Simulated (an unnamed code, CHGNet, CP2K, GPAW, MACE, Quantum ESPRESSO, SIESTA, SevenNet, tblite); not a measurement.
# SIESTA runs on random packing of B74C26 (at. %) (103 atoms)

How do the settings of SIESTA change the result for random packing of B74C26 (at. %) (103 atoms)? A plane-wave run serves as the yardstick.

Main program and level: SIESTA 5.4.2; the method is named at each step.

### 1. Set-up

The cell holds 103 atoms: 76 B and 27 C. Its edges and angles: a = 9.542 Å, b = 9.542 Å, c = 9.542 Å, α = 90.0°, β = 90.0°, γ = 90.0°. 103 atoms (76 B, 27 C) packed at random in a cube at 2.19 g/cm³ and pushed apart as soft spheres; a start for melting by ab initio MD, not an equilibrated structure. Then every atom was moved at random, 0.05 Å r.m.s. a Cartesian component.

The yardstick, on the same geometry:

| Quantity | Value |
| --- | --- |
| method | Kohn-Sham DFT, PBE, SSSP efficiency 1.3.0 pseudopotentials, plane waves (Quantum ESPRESSO 7.5); sssp-pbe-1.3.0-efficiency, cutoffs 45/360 Ry, Γ point |
| r.m.s. force component | 1.344 eV/Å |
| longest force | 5.614 eV/Å |
| pressure | -21.73 GPa |
| time | 3.2 min on 2 MPI ranks of Arm Neoverse N1, shared host |
| CPU time | 6.4 min |

### 2. PBE, DZP, shift 0.01 Ry, mesh 300 Ry

Method: Kohn-Sham DFT, PBE, PseudoDojo 0.4.1 norm-conserving pseudopotentials (converted to PSML), numerical atomic orbitals (DZP), diagonalisation.

The .psml files are PseudoDojo norm-conserving potentials that we converted to this format, checked against plane waves on the same files for H, C, O, Si, Ge and Ca alone.

Input file input.fdf:

```
SystemLabel cell
NumberOfAtoms 103
NumberOfSpecies 2
%block ChemicalSpeciesLabel
  1 5 B
  2 6 C
%endblock ChemicalSpeciesLabel
LatticeConstant 1.0 Ang
%block LatticeVectors
  9.54210 0.00000 0.00000
  0.00000 9.54210 0.00000
  0.00000 0.00000 9.54210
%endblock LatticeVectors
PAO.BasisSize DZP
PAO.EnergyShift 0.01 Ry
XC.Functional GGA
XC.Authors PBE
MeshCutoff 300 Ry
%block kgrid_Monkhorst_Pack
  1 0 0 0.0
  0 1 0 0.0
  0 0 1 0.0
%endblock kgrid_Monkhorst_Pack
SolutionMethod diagon
OccupationFunction FD
ElectronicTemperature 580 K
SCF.Mixer.Method Pulay
SCF.Mixer.Weight 0.05
SCF.Mixer.History 8
SCF.Mix Hamiltonian
MaxSCFIterations 300
SCF.DM.Tolerance 1e-04
SCF.H.Tolerance 1.0e-3 eV
WriteForces T
Write.HirshfeldPop T
Write.VoronoiPop T
Write.DM F
Write.H F
XML.Write F
AtomicCoordinatesFormat Fractional
%block AtomicCoordinatesAndAtomicSpecies
  0.48294 0.49808 0.15869 1
  0.67105 0.04781 0.09619 1
  0.72920 0.60452 0.15249 1
  0.60227 0.72025 0.24590 1
  0.85299 0.08796 0.91418 1
  0.38600 0.97979 0.94136 1
  0.04908 0.15851 0.33484 1
  0.26952 0.64633 0.11063 1
  0.17298 0.15519 0.00856 1
  0.67975 0.12953 0.39100 1
  0.57483 0.03299 0.71826 1
  0.25688 0.49998 0.51812 1
  0.40023 0.01990 0.20258 1
  0.46500 0.21484 0.34725 1
  0.91836 0.32771 0.96512 1
  0.29197 0.55071 0.29465 1
  0.81479 0.94759 0.59637 1
  0.96860 0.48470 0.44262 1
  0.36326 0.65386 0.71054 1
  0.77930 0.31315 0.84202 1
  0.88290 0.18415 0.07990 1
  0.38357 0.28567 0.95830 1
  0.56388 0.34299 0.28494 1
  0.41920 0.69867 0.24999 1
  0.19131 0.32115 0.53345 1
  0.05575 0.77163 0.32974 1
  0.20426 0.28360 0.73476 1
  0.21702 0.72159 0.86920 1
  0.45718 0.56654 0.52118 1
  0.24114 0.11973 0.25451 1
  0.91215 0.41885 0.80536 1
  0.44405 0.14365 0.84555 1
  0.27050 0.51327 0.70391 1
  0.88597 0.75295 0.04716 1
  0.12504 0.00491 0.35879 1
  0.04585 0.11414 0.58123 1
  0.27971 0.80715 0.21895 1
  0.72369 0.40085 0.47456 1
  0.78039 0.62022 0.72870 1
  0.44067 0.27218 0.14337 1
  0.20665 0.72976 0.64624 1
  0.21843 0.91794 0.48114 1
  0.66332 0.51149 0.66846 1
  0.25767 0.48237 0.94651 1
  0.05158 0.25758 0.14427 1
  0.81404 0.26995 0.35908 1
  0.90745 0.82668 0.43660 1
  0.18182 0.88869 0.82957 1
  0.95340 0.37613 0.18342 1
  0.07806 0.42983 0.92332 1
  0.89851 0.91909 0.25809 1
  0.10428 0.53595 0.32316 1
  0.04633 0.91966 0.92496 1
  0.55182 0.20717 0.67175 1
  0.51148 0.09155 0.01245 1
  0.16371 0.50065 0.11659 1
[... 43 atom lines left out ...]
  0.71886 0.74297 0.84702 2
  0.18922 0.03163 0.73277 2
  0.06908 0.80363 0.56384 2
  0.55448 0.52840 0.35878 2
%endblock AtomicCoordinatesAndAtomicSpecies
```

The run is started by

```console
$ OMP_NUM_THREADS=1 mpirun -np 2 siesta < input.fdf > output.txt
```

The log of the run:

```text
Version         : 5.4.2
reinit: System Name:
reinit: System Label: cell
initatom: Reading input for the pseudopotentials and atomic orbitals ----------
Species number:   1 Atomic number:    5 Label: B
Species number:   2 Atomic number:    6 Label: C
Ground state valence configuration (from tables):   2s02  2p01  3d00  4f00
Ground state valence configuration (from tables):   2s02  2p02  3d00  4f00
---- Processing specs for species: B
GGA--PBE XC_GGA_X_PBE--XC_GGA_C_PBE pb
---- Processing specs for species: C
GGA--PBE XC_GGA_X_PBE--XC_GGA_C_PBE pb
B pseudopotential only contains V_ls up to l=1 -- lmxkb reset.
C pseudopotential only contains V_ls up to l=1 -- lmxkb reset.
Using PAO.SplitTailNorm
%block ChemicalSpeciesLabel
    1    5 B                       # Species index, atomic number, species label
    2    6 C                       # Species index, atomic number, species label
%endblock ChemicalSpeciesLabel
%block PAO.Basis                 # Define Basis set
B                     2                    # Species label, number of l-shells
 n=2   0   2                         # n, l, Nzeta
   5.254      3.670
   1.000      1.000
 n=2   1   2 P   1                   # n, l, Nzeta, Polarization, NzetaPol
   6.393      4.475
   1.000      1.000
C                     2                    # Species label, number of l-shells
 n=2   0   2                         # n, l, Nzeta
   4.484      3.048
   1.000      1.000
 n=2   1   2 P   1                   # n, l, Nzeta, Polarization, NzetaPol
   5.436      3.692
   1.000      1.000
%endblock PAO.Basis
coor:   Atomic-coordinates input format  =     Fractional
siesta: System type = bulk
initatomlists: Number of atoms, orbitals, and projectors:    103  1339   824
siesta: ******************** Simulation parameters ****************************
Total number of electrons:   336.000000
Total ionic charge:   336.000000
 Kpoints in:            1 . Kpoints trimmed:            1
siesta: k-grid: Number of k-points = 1
siesta: k-points from Monkhorst-Pack grid
siesta: k-cutoff (effective) =     4.771 Ang
siesta: k-point supercell and displacements
siesta: k-grid:     1     0     0      0.000
siesta: k-grid:     0     1     0      0.000
siesta: k-grid:     0     0     1      0.000
                     ====================================
                        Single-point calculation
                     ====================================
outcell: Unit cell vectors (Ang):
        9.542100    0.000000    0.000000
        0.000000    9.542100    0.000000
        0.000000    0.000000    9.542100
outcell: Cell vector modules (Ang)   :    9.542100    9.542100    9.542100
outcell: Cell angles (23,13,12) (deg):     90.0000     90.0000     90.0000
outcell: Cell volume (Ang**3)        :    868.8242
Gamma-point calculation with multiply-connected orbital pairs
Gamma-point calculation with multiply-connected orbital pairs
Folding of H and S implicitly performed
Folding of H and S implicitly performed
new_DM -- step:     1
Initializing Density Matrix...
Attempting to read DM from file... Failed...
DM filled with atomic data:
InitMesh: MESH = 100 x 100 x 100 = 1000000
InitMesh: Mesh cutoff (required, used) =   300.000   303.539 Ry
stepf: Fermi-Dirac step function
        iscf     Eharris(eV)        E_KS(eV)     FreeEng(eV)     dDmax    Ef(eV) dHmax(eV)
   scf:    1   -10038.119984   -10276.537213   -10276.871284  1.848254 -5.165941  8.399817
   scf:    2   -10298.454245   -10290.054609   -10290.374399  0.046970 -5.167152  3.855794
   scf:    3   -10300.222385   -10295.652559   -10295.976585  0.018194 -5.162183  2.884576
   scf:    4   -10303.574076   -10300.692609   -10301.026005  0.030928 -5.150164  1.614902
   scf:    5   -10302.134180   -10301.487517   -10301.818485  0.009438 -5.143192  0.989661
   scf:    6   -10302.383463   -10302.014294   -10302.342209  0.008877 -5.132612  0.316495
[...]
scf:   18   -10302.312466   -10302.312455   -10302.645099  0.000131 -5.108840  0.001722
   scf:   19   -10302.312469   -10302.312462   -10302.645106  0.000078 -5.108993  0.001233
   scf:   20   -10302.312475   -10302.312469   -10302.645108  0.000055 -5.109095  0.000785
SCF Convergence by DM+H criterion
max |DM_out - DM_in|         :     0.0000553087
max |H_out - H_in|      (eV) :     0.0007851043
SCF cycle converged after 20 iterations
Using DM_out to compute the final energy and forces
siesta: E_KS(eV) =           -10302.3125
siesta: E_KS - E_eggbox =    -10302.3125
siesta: Atomic forces (eV/Ang):
     1   -0.013309    0.974953    1.036671
     2   -0.999035    1.911310   -0.024478
     3    0.147433   -0.095499   -0.216119
     4    1.262649   -3.108502    1.153081
     5    1.064537   -0.643403    0.122412
     6    0.103341   -0.122239   -0.970410
[...]
101    0.213770   -0.058356   -1.874359
   102   -0.042211   -3.122252    0.123395
   103   -0.175362   -1.535919    1.229129
----------------------------------------
   Tot    0.000518    0.006562   -0.001624
----------------------------------------
   Max    4.663113
   Res    1.419123    sqrt( Sum f_i^2 / 3N )
----------------------------------------
   Max    4.663113    constrained
Stress tensor Voigt[x,y,z,yz,xz,xy] (kbar):      162.45      186.90      238.78      -32.36       11.80      -31.00
(Free)E + p*V (eV/cell)   -10408.9543
Target enthalpy (eV/cell)   -10302.6451
siesta: Program's energy decomposition (eV):
siesta: Ebs     =     -3900.645831
siesta: Eions   =     19484.451402
siesta: Ena     =      6437.834838
siesta: Ekin    =      6369.535278
siesta: Enl     =       205.053629
siesta: DEna    =        34.821505
siesta: DUscf   =        12.135134
siesta: Ex      =     -3449.268766
siesta: Ec      =      -427.972684
siesta: Exc     =     -3877.241451
siesta: Eharris =    -10302.312475
siesta: Etot    =    -10302.312469
siesta: FreeEng =    -10302.645108
siesta: Final energy (eV):
siesta:  Band Struct. =   -3900.645831
siesta:       Kinetic =    6369.535278
siesta:       Hartree =    1257.843592
siesta:         Exch. =   -3449.268766
siesta:         Corr. =    -427.972684
siesta:   Exch.-corr. =   -3877.241451
siesta:  Ion-electron =   -8356.745345
siesta:       Ion-ion =   -5695.704543
siesta:         Total =  -10302.312469
siesta:         Fermi =      -5.109095
siesta: Stress tensor (static) (eV/Ang**3):
siesta:     0.101390   -0.019350    0.007368
siesta:    -0.019350    0.116656   -0.020196
siesta:     0.007368   -0.020196    0.149033
siesta: Cell volume =        868.824163 Ang**3
siesta: Pressure (static):
siesta:                Solid            Molecule  Units
siesta:          -0.00133267         -0.00097763  Ry/Bohr**3
siesta:          -0.12235981         -0.08976205  eV/Ang**3
siesta:        -196.04203632       -143.81466432  kBar
    Orbital volume contribution        =          57.758736 eV
    (Free)E + p_basis*V_orbitals       =      -10244.886372 eV
    (Free)Eharris+ p_basis*V_orbitals  =      -10244.886378 eV
Hirshfeld Atomic Populations:
Atom #   charge [q] valence [e]  Species
     1     0.080386    2.919614  B
     2     0.025920    2.974080  B
     3     0.028739    2.971261  B
     4    -0.077342    3.077342  B
     5     0.033786    2.966214  B
     6     0.040334    2.959666  B
[...]
77     0.013237    3.986763  C
    78     0.018262    3.981738  C
    79     0.022223    3.977777  C
    80    -0.011628    4.011628  C
    81     0.003743    3.996257  C
    82    -0.029221    4.029221  C
[...]
--------------------
 Total    -0.000017
Voronoi Atomic Populations:
Atom #   charge [q] valence [e]  Species
[...]
74    -0.092435    3.092435  B
    75    -0.021145    3.021145  B
    76    -0.048545    3.048545  B
[...]
101    -0.064263    4.064263  C
   102    -0.034610    4.034610  C
   103    -0.025374    4.025374  C
--------------------
 Total    -0.000017
```

Banners, paths, timers and routine set-up lines are dropped from the logs unmarked, and long logs keep their key lines alone; longer cuts are marked.

Compared with the plane-wave run:

```
r.m.s. force component                  : 1.419 eV/Å
r.m.s. difference of force components   : 178.7 meV/Å
longest difference of force vectors     : 710.1 meV/Å
force difference over r.m.s. force      : 13.3 %
slope of forces against the reference's : 1.049
correlation of force components         : 0.9931
pressure                                : -19.6 GPa
pressure difference                     : 2.123 GPa
```

Length of the force difference by element (eV/Å):

```csv
element,atoms,mean,most
B,76,0.29,0.71
C,27,0.19,0.51
```

Local excerpt of 12 atoms (numbers count through the whole input) about B48, whose charge lies farthest from its element's mean; x, y, z are measured from there.

```csv
atom,x,y,z,distance (Å),Hirshfeld charge (e),Fx,Fy,Fz (eV/Å)
B48,0.00,0.00,0.00,0.00,-0.10,1.69,2.24,-0.49
B53,-1.29,0.30,0.91,1.61,0.05,-2.71,1.40,3.65
C101,0.07,1.36,-0.92,1.65,-0.04,0.21,-0.06,-1.87
B28,0.34,-1.59,0.38,1.67,0.05,-0.44,-1.09,0.27
B41,0.24,-1.52,-1.75,2.33,0.04,-0.83,0.70,1.72
B6,1.95,0.87,1.07,2.39,0.04,0.10,-0.12,-0.97
B73,2.17,0.24,-1.62,2.72,0.06,1.35,0.80,-0.50
C102,-1.08,-0.81,-2.54,2.87,-0.02,-0.04,-3.12,0.12
C96,-2.50,1.15,-1.12,2.98,-0.02,-0.39,0.55,1.56
B19,1.73,-2.24,-1.14,3.05,-0.03,3.21,0.65,1.33
B9,-0.08,2.54,1.71,3.06,0.06,-0.44,0.54,1.44
C93,-0.76,-2.25,2.00,3.10,-0.04,0.46,0.82,-0.39
```

Forces lie 13 % from the reference's.

### 3. PBE, SZP, shift 0.01 Ry, mesh 300 Ry

Method: Kohn-Sham DFT, PBE, PseudoDojo 0.4.1 norm-conserving pseudopotentials (converted to PSML), numerical atomic orbitals (SZP), diagonalisation.

input.fdf, as its differences from that of step 2:

```diff
@@ -13,3 +13,3 @@
 %endblock LatticeVectors
-PAO.BasisSize DZP
+PAO.BasisSize SZP
 PAO.EnergyShift 0.01 Ry
```

The log of the run:

```text
Version         : 5.4.2
reinit: System Name:
reinit: System Label: cell
initatom: Reading input for the pseudopotentials and atomic orbitals ----------
Species number:   1 Atomic number:    5 Label: B
Species number:   2 Atomic number:    6 Label: C
Ground state valence configuration (from tables):   2s02  2p01  3d00  4f00
Ground state valence configuration (from tables):   2s02  2p02  3d00  4f00
---- Processing specs for species: B
GGA--PBE XC_GGA_X_PBE--XC_GGA_C_PBE pb
---- Processing specs for species: C
GGA--PBE XC_GGA_X_PBE--XC_GGA_C_PBE pb
B pseudopotential only contains V_ls up to l=1 -- lmxkb reset.
C pseudopotential only contains V_ls up to l=1 -- lmxkb reset.
Using PAO.SplitTailNorm
%block ChemicalSpeciesLabel
[... lines left out ...]
Total number of electrons:   336.000000
[... lines left out ...]
stepf: Fermi-Dirac step function
        iscf     Eharris(eV)        E_KS(eV)     FreeEng(eV)     dDmax    Ef(eV) dHmax(eV)
[... lines left out ...]
SCF Convergence by DM+H criterion
[... lines left out ...]
SCF cycle converged after 20 iterations
[... lines left out ...]
   Max    4.818717
[... lines left out ...]
   Max    4.818717    constrained
Stress tensor Voigt[x,y,z,yz,xz,xy] (kbar):       76.80       92.04      138.51      -27.04       10.69      -31.16
[... lines left out ...]
siesta: DEna    =       203.255573
siesta: DUscf   =        12.650339
siesta: Ex      =     -3411.566635
siesta: Ec      =      -433.191561
siesta: Exc     =     -3844.758196
siesta: Eharris =    -10257.284382
siesta: Etot    =    -10257.284381
siesta: FreeEng =    -10257.627034
siesta: Final energy (eV):
siesta:  Band Struct. =   -3918.162264
siesta:       Kinetic =    6060.053572
siesta:       Hartree =    1188.836077
siesta:         Exch. =   -3411.566635
siesta:         Corr. =    -433.191561
siesta:   Exch.-corr. =   -3844.758196
siesta:  Ion-electron =   -7965.711292
siesta:       Ion-ion =   -5695.704543
siesta:         Total =  -10257.284381
siesta:         Fermi =      -5.232980
siesta: Stress tensor (static) (eV/Ang**3):
siesta:     0.047934   -0.019449    0.006673
siesta:    -0.019449    0.057447   -0.016878
siesta:     0.006673   -0.016878    0.086451
siesta: Cell volume =        868.824163 Ang**3
siesta: Pressure (static):
siesta:                Solid            Molecule  Units
siesta:          -0.00069644         -0.00027676  Ry/Bohr**3
siesta:          -0.06394414         -0.02541112  eV/Ang**3
siesta:        -102.44981480        -40.71309470  kBar
    Orbital volume contribution        =          47.924702 eV
    (Free)E + p_basis*V_orbitals       =      -10209.702332 eV
    (Free)Eharris+ p_basis*V_orbitals  =      -10209.702334 eV
Hirshfeld Atomic Populations:
Atom #   charge [q] valence [e]  Species
     1     0.084281    2.915719  B
     2     0.027355    2.972645  B
     3     0.033300    2.966700  B
[...]
77     0.003799    3.996201  C
    78     0.011164    3.988836  C
    79     0.011514    3.988486  C
[...]
--------------------
 Total    -0.000013
Voronoi Atomic Populations:
Atom #   charge [q] valence [e]  Species
[...]
75    -0.005532    3.005532  B
    76    -0.042458    3.042458  B
[...]
102    -0.057778    4.057778  C
   103    -0.057503    4.057503  C
--------------------
 Total    -0.000013
```

Compared with the plane-wave run:

```
r.m.s. force component                  : 1.605 eV/Å
r.m.s. difference of force components   : 662.8 meV/Å
longest difference of force vectors     : 2819 meV/Å
force difference over r.m.s. force      : 49.32 %
slope of forces against the reference's : 1.091
correlation of force components         : 0.9139
pressure                                : -10.24 GPa
pressure difference                     : 11.48 GPa
```

This is a coarse setting, run to see what it loses.

Against the first run (13 %), the force difference from the reference is 49 %, with 927 basis functions against 1339: the smaller basis costs accuracy.

(Continued in part 2 of 2.)

[Also dropped from logs without a mark: logging warnings of Python, and SIESTA's first energy breakdown and zero terms.]

[Logs are printed without paths, hosts, clocks, repeated set-up lines and the standing remarks that a program may print on its own settings, such as how far it seeks lower states.]

[Hosts, paths, dates, database ids (printed as entryN), source tags and the programs' standing remarks are cut or masked in the printed files.]
